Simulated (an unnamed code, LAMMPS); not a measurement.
# Glassy 57SiO2-27Al2O3-16BaO (mol %) (149 atoms): geometry optimisation, part 3 of 3

How does glassy 57SiO2-27Al2O3-16BaO (mol %) (149 atoms) relax, and what do bonds, charges and levels look like afterwards?

unnamed code; Kohn-Sham DFT, RPBE, PAW (set soft_2), plane waves.

The cell: 25 Si, 24 Al, 7 Ba and 93 O. The quench rate of 25 K/ps is orders of magnitude faster than experiment. The starting topology of bonds comes from the classical model. Only the Γ point is sampled, in a cell whose shortest periodic width is 12 Å. The levels lack spin–orbit coupling.

So far, density (g/cm³): step 5 (local order after relaxation) 3.40.

### 6. Single point at the relaxed geometry

The electronic structure is read at the final geometry, in a run of its own.

input.yaml

```yaml
crystal:
  lattice:
    - [12.2866, 0.0, 0.0]
    - [0.0, 12.2866, 0.0]
    - [0.0, 0.0, 12.2866]
  atoms:
    - { symbol: Si, position: [0.21534, 0.27975, 0.82306] }
    - { symbol: Si, position: [0.81188, 0.80368, 0.84541] }
    - { symbol: Si, position: [0.35243, 0.01057, 0.66456] }
    - { symbol: Si, position: [0.41274, 0.91708, 0.32023] }
    - { symbol: Si, position: [0.89374, 0.49198, 0.07679] }
    - { symbol: Si, position: [0.49823, 0.64631, 0.43668] }
    - { symbol: Si, position: [0.50698, 0.44392, 0.78016] }
    - { symbol: Si, position: [0.31762, 0.20393, 0.10421] }
    - { symbol: Si, position: [0.98388, 0.87175, 0.50036] }
    - { symbol: Si, position: [0.27142, 0.82244, 0.76061] }
    - { symbol: Si, position: [0.17264, 0.05607, 0.48007] }
    - { symbol: Si, position: [0.98479, 0.52628, 0.69636] }
    - { symbol: Si, position: [0.98844, 0.69768, 0.12327] }
    - { symbol: Si, position: [0.60589, 0.31068, 0.34801] }
    - { symbol: Si, position: [0.27999, 0.3532, 0.4148] }
    - { symbol: Si, position: [0.94782, 0.10472, 0.13922] }
    - { symbol: Si, position: [0.29426, 0.46072, 0.65252] }
    - { symbol: Si, position: [0.0568, 0.21001, 0.63534] }
    - { symbol: Si, position: [0.43944, 0.41774, 0.02136] }
    - { symbol: Si, position: [0.03292, 0.77731, 0.73962] }
    - { symbol: Si, position: [0.23184, 0.74995, 0.33227] }
    - { symbol: Si, position: [0.61421, 0.66755, 0.82036] }
    - { symbol: Si, position: [0.32626, 0.95957, 0.07957] }
    - { symbol: Si, position: [0.76227, 0.94138, 0.63382] }
    - { symbol: Si, position: [0.62112, 0.03418, 0.90665] }
    - { symbol: Al, position: [0.82478, 0.02726, 0.35857] }
    - { symbol: Al, position: [0.13492, 0.18569, 0.27885] }
    - { symbol: Al, position: [0.2768, 0.67208, 0.5619] }
    - { symbol: Al, position: [0.89814, 0.39725, 0.53872] }
    - { symbol: Al, position: [0.1016, 0.90413, 0.16239] }
    - { symbol: Al, position: [0.1626, 0.5538, 0.22046] }
    - { symbol: Al, position: [0.69688, 0.37378, 0.99644] }
    [... 111 atom lines left out ...]
    - { symbol: O, position: [0.91766, 0.61939, 0.0385] }
    - { symbol: O, position: [0.42812, 0.02311, 0.3973] }
    - { symbol: O, position: [0.69264, 0.99289, 0.39138] }
    - { symbol: O, position: [0.55712, 0.93865, 0.83844] }
    - { symbol: O, position: [0.91901, 0.45603, 0.20198] }
    - { symbol: O, position: [0.00048, 0.82607, 0.0932] }
kpoints:
  mp_grid: { grid: [1, 1, 1] }
hamiltonian:
  xc: rpbe
scf:
  occupations: { method: fixed }
output:
  forces: true
  stress: true
  populations: true
  dos:
    method: { smearing: { sigma: 0.1 } }
    de: 0.1
    projected: { site_lists: { Al: [Al], Ba: [Ba], O: [O], Si: [Si] } }
  eigenvalues: true
  write_density: true
  write_potential: true
  volumetric_format: npy
  elf: true
```

Run with:

```
dft run input.yaml --threads 8 --pin off --max-ram 15872MiB --backend cpu --events-out ev --progress --plain --runs-dir out
```

Numbers of over 12 decimals in the logs are rounded to 6 here.

What it wrote:

```text
[...]
Crystal: 149 atoms, lattice volume = 1854.792 Å³
Basis set: ecut = 420 eV, 36257 PW (Γ), exchange–correlation on 180×180×180 points (8 copies of the dense FFT grid, shifted against one another)
Bands: 549, of which v1, the nominal top of the filled ones, is band 400 counted from 1 (399 counted from 0)
Symmetry: 1 space group operations
[...]
k-points: 1
[...]
SCF iter   1: F=—  HF=-123775.242357 eV  |F-HF|=—  |Δ(HF+E_count)|=         —  Δρ=4.26e-3  dr2=3.54e-1  ethr=1.77e-3  ⟨swp⟩=5.0  Hψ=2164  notcnv=0  defer=147
[...]
SCF iter   9: F=-123775.219696 eV  HF=-123775.219696 eV  |F-HF|=4.38e-8  |Δ(HF+E_count)|=   4.31e-7  Δρ=1.32e-6  dr2=3.53e-8  ethr=1.25e-11  ⟨swp⟩=26.0  Hψ=6542  notcnv=0
SCF 1 converged in 9 iterations: F = -123775.219696 eV  dr2 = 3.53e-8
[...]
SCF converged after 9 iterations
Free energy (F): -123775.219696 eV
[...]
Internal energy: -123775.219696 eV  (E = F + TS)
E sigma→0 (E₀):  -123775.219696 eV
Fermi energy:    5.223184 eV
[...]
--- Forces (eV/Å), atoms counted from 1 ---
  atom   1  Si    -0.01866626     0.01342641    -0.01665394
  atom   2  Si    -0.00068257     0.00693369    -0.00978158
  atom   3  Si    -0.00556703    -0.00429569    -0.01176410
  atom   4  Si     0.00350394     0.00660081    -0.00318474
  atom   5  Si     0.00754472    -0.01307269    -0.01007996
  atom   6  Si    -0.00736501    -0.00866620     0.00254170
  atom   7  Si    -0.00261399    -0.00183371    -0.00695528
  atom   8  Si    -0.00588832    -0.00464024     0.01014808
  atom   9  Si     0.00112014     0.00144275    -0.02209193
  atom  10  Si    -0.00079947    -0.00312844    -0.01437074
  atom  11  Si    -0.00532048     0.00699959     0.00314252
  atom  12  Si     0.01435093    -0.00742704     0.00671359
  atom  13  Si    -0.02941236    -0.00079307    -0.00870284
  atom  14  Si    -0.00347721    -0.00596283     0.00397352
[...]
atom 148  O      0.00270749     0.00188114     0.00594169
  atom 149  O      0.00919700     0.00342672    -0.00174447
  max |Σ_I F_I| component: 8.38e-5 eV/Å
--- Stress (GPa, compression-positive) ---
        5.582810      -0.754491       0.581804
       -0.754493       5.147642       1.075417
        0.581812       1.075424       5.479182
  P = ⅓ Tr σ = 5.4032 GPa (54.032 kbar)
--- Band table (eV) ---
[...]
--- Löwdin populations: 149 sites ---
  site symbol       q [e]
     0     Si      2.2761
     1     Si      2.2648
     2     Si      2.2722
[...]
148      O      6.8318
  spilling = 0.011641 (of n_electrons = 800.000000)
```

Wall time 27 s (8 threads of Arm Neoverse V2, shared host); peak memory 3 GiB.

Read from the output:

```yaml
free_energy: -123775.2197 eV
free_energy_per_atom: -830.7062 eV/atom
scf_cycles: 9
pressure: 5.403 GPa
r_m_s_force_component: 0.00809 eV/Å
longest_force: 0.04064 eV/Å
fermi_energy: 5.223 eV
spacing_of_highest_filled_and_lowest_empty_level: 4.346 eV
spilling_of_the_projection: 0.01164
```

Löwdin charges by element and coordination (they lack the spilled electrons, 0.063 e an atom on average):

```
element  coordination  atoms  mean charge (e)  spread   least    most
     Al           all     24             1.32  0.0389    1.25    1.39
     Al             4     18             1.33  0.0394    1.25    1.39
     Al             5      4             1.32  0.0339    1.27    1.36
     Al             6      2             1.28  0.0017    1.28    1.29
     Ba           all      7             1.93  0.0206    1.89    1.95
     Ba             6      1             1.91       0    1.91    1.91
     Ba             7      2             1.91  0.0223    1.89    1.94
     Ba             8      2             1.95  0.0052    1.94    1.95
     Ba            10      1             1.93       0    1.93    1.93
     Ba            11      1             1.94       0    1.94    1.94
      O           all     93           -0.847  0.0467   -1.00  -0.771
      O             2     28            -0.81  0.0276  -0.865  -0.771
      O             3     53           -0.858  0.0373  -0.976  -0.794
      O             4     12           -0.887  0.0603   -1.00  -0.795
     Si           all     25             1.71  0.0317    1.61    1.77
     Si             4     23             1.71   0.033    1.61    1.77
     Si             5      2             1.71  0.0033    1.71    1.71
```

States in the cell by windows of 1 eV, zero at the Fermi level; the larger projections on atomic orbitals stand beside the total:

```
from (eV)  to (eV)  total    O p  Ba p
      -14      -12    0.0    0.0   0.0
      -12      -11   13.4    0.3  12.8
      -11      -10   25.4    1.2  23.5
      -10       -9    5.2    1.5   2.9
       -9       -8   12.5    8.4   0.1
       -8       -7   18.5   12.8   0.1
       -7       -6   30.1   21.9   0.1
       -6       -5   50.4   38.2   0.2
       -5       -4   68.8   54.1   0.3
       -4       -3   80.1   67.6   0.3
       -3       -2  102.2   92.5   0.4
       -2       -1  111.2  104.8   0.4
       -1        0   80.3   77.1   0.2
        0        1    1.8    1.7   0.0
        1        4    0.0    0.0   0.0
        4        5    2.0    0.0   0.0
```

With fixed occupations the program's Fermi level is the highest filled level; weight inside the gap is the broadening of levels at its edges.

Between -26 and -14 eV lie 197 more states.

The levels nearest the highest filled one (over half full), pooled over k-points and spins:

```
level less the highest filled one (eV)  occupation
                                -0.226           2
                                -0.189           2
                                -0.168           2
                                -0.118           2
                               -0.0976           2
                                     0           2
                                  4.35           0
                                  5.23           0
                                  5.48           0
                                  5.56           0
                                  5.65           0
                                  5.71           0
```

Mean Löwdin charges: Al +1.32, Ba +1.93, O -0.85, Si +1.71 e (they miss 1.2 % of the electrons, so they add up to more than the cell's charge).

The surroundings of O102, which has 4 bonded neighbours where the commonest count for O is 3, nearest first, numbered as they follow in the input and with coordinates relative to it.

```
atom      x      y      z  distance (Å)  bonds  Löwdin charge (e)
O102   0.00   0.00   0.00          0.00      4              -0.98
Al42   1.40   0.63  -0.94          1.80      4               1.25
Al48  -1.17   1.33   0.35          1.81      5               1.27
O136   0.49   1.48  -2.20          2.69      3              -0.93
Ba53   0.59  -0.93   2.56          2.78     11               1.94
O111  -2.49   0.26   1.29          2.82      3              -0.81
Ba54   0.21  -2.73  -0.90          2.88     10               1.93
 O94   2.29  -0.75  -1.61          2.90      3              -0.87
 O97   2.22   1.95  -0.02          2.96      3              -0.82
O146  -0.49   2.96   0.26          3.01      3              -0.92
 O93  -2.44   1.47  -0.99          3.01      3              -0.91
O100  -0.85   1.52   2.48          3.03      4              -0.85
O135  -1.65  -2.16   1.43          3.07      4              -0.90
 O95   2.87  -0.16   1.17          3.10      3              -0.87
```

The column of bonds counts only the pairs O-Si within 2.16 Å, O-Al within 2.43 Å, O-Ba within 3.38 Å; other neighbours, such as metal atoms beside each other in a compound, aren't counted, and periodic images can show an atom twice.

### 7. Summary of results

```json
{
 "energy change in the relaxation": "-98.1 meV/atom",
 "r.m.s. displacement": "0.2825 Å",
 "largest displacement": "1.585 Å",
 "free energy per atom": "-830.7062 eV/atom",
 "pressure": "5.403 GPa",
 "r.m.s. force component": "0.00809 eV/Å",
 "gap (highest filled to lowest empty level)": "4.346 eV",
 "wall time of the 3 DFT runs": "5.3 min"
}
```

What this shows: Relaxation lowers the energy by 98.1 meV/atom and moves atoms by 0.28 Å r.m.s.; the r.m.s. force component goes from 1.4 to 0.0081 eV/Å. By the final cutoffs 14 of 262 bonded pairs parted and 15 joined. From the first step to the last the energy fell by 14.617 eV, and the largest move was 1.59 Å (Ba52). The O-Ba bonds change most in mean length: from 3.012 Å (spread 0.241) to 2.889 Å (spread 0.213), and their number from 61 to 57. With the cutoffs above, 75 % of Al atoms have 4, 29 % of Ba atoms have 7 and as many 8, 57 % of O atoms have 3 and 92 % of Si atoms have 4 bonded neighbours. 78 % of the oxygens bridge two formers (Si and Al) and 0 % are non-bridging; 22 % join three. The highest filled and lowest empty levels differ by 4.35 eV (at Γ alone); a semilocal functional tends to put such gaps too low. In a disordered cell it changes from sample to sample, and tail or defect levels can set it.

Caveats: The network of bonds at the start is that of the classical potential that made the cell; in DFT 14 of its 262 bonded pairs passed out of the cutoffs and 15 came within them. The pressure of 5.4 GPa says that the cell would expand at this level of theory.

[Logs are printed without paths, hosts, clocks, repeated set-up lines and the standing remarks that a program may print on its own settings, such as how far it seeks lower states.]

[Hosts, paths, dates, database ids (printed as entryN), source tags and the programs' standing remarks are cut or masked in the printed files.]
